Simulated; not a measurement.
The system is CsBr (model cell, started as zinc blende), space group F-43m.

It takes space group F-43m (No. 216, cubic). Conventional cell: a = 8.017 Å, b = 8.017 Å, c = 8.017 Å, α = 90.00°, β = 90.00°, γ = 90.00°. Cs has 4 Br at 3.47 Å nearest. Br has 4 Cs at 3.47 Å nearest. Farther neighbours and most contacts between anions are not listed.

```xyz
2
Lattice="0.0000 4.0087 4.0087 4.0087 0.0000 4.0087 4.0087 4.0087 0.0000" Properties=species:S:1:pos:R:3 pbc="T T T"
Cs    0.0000    0.0000    0.0000
Br    2.0043    2.0043    2.0043
```

Method: DFT PBEsol, scalar-relativistic, plane waves, PAW. Settings: cutoff 420 eV, 6×6×6 k-mesh, 2×2×2 q-mesh, fixed occupations. The program warns that the interpolation holds no quadrupole term, so branches close to Γ can be off in this crystal. Spin-orbit coupling is left out, which can matter for the heavy elements here. The starting cell was built on a prototype and not taken from a measurement, so the phase need not exist.

Phonopy on the run's constants, 13x13x13 mesh, Gaussian sigma 2.0 cm-1. Interpolated from a 2×2×2 q mesh.

**Question.** Give the partial phonon density of states against wavenumber at this level of theory.

The top quarter of the spectrum is 65 % motion of Br, the lightest element. Distinct peaks of the partial phonon density of states (Br) stand at 16.3 and 79.4 cm⁻¹; the one at 79.4 cm⁻¹ is strongest.

The partial phonon density of states has structure finer than the step of the table below, so its rows give means over 5 cm⁻¹, whole bins alone (the curve runs from -10 to 117 cm⁻¹). Peaks (cm⁻¹: height): Br 16.3: 0.0355, 79.4: 0.237; Cs 16.3: 0.0572, 56.3: 0.0586, 79.4: 0.139.

The partial phonon density of states by wavenumber; means over each step; values in 1/cm⁻¹/cell:

```csv
wavenumber (cm⁻¹),Br,Cs
-5,1.3e-5,2.5e-5
0,6.0e-4,9.9e-4
5,0.00479,0.00788
10,0.0189,0.0308
15,0.0340,0.0550
20,0.0345,0.0560
25,0.0255,0.0424
30,0.0206,0.0356
35,0.0174,0.0310
40,0.00776,0.0144
45,0.00724,0.0148
50,0.0102,0.0262
55,0.0126,0.0518
60,0.00481,0.0300
65,6.2e-4,0.00302
70,0.0159,0.00246
75,0.0855,0.0383
80,0.202,0.114
85,0.0600,0.0265
90,0.0176,0.00791
95,0.0115,0.00601
100,0.00686,0.00387
105,0.00179,0.00105
110,3.6e-5,2.2e-5
```

Run time: 15 s on 4 threads of Arm Neoverse V2, shared host (DFPT phonons, PBEsol, CsBr, 2 atoms, k-mesh 6×6×6, cutoff 420 eV, q-mesh 2×2×2).

[Logs are printed without paths, hosts, clocks, repeated set-up lines and the standing remarks that a program may print on its own settings, such as how far it seeks lower states.]

[Hosts, paths, dates, database ids (printed as entryN), source tags and the programs' standing remarks are cut or masked in the printed files.]
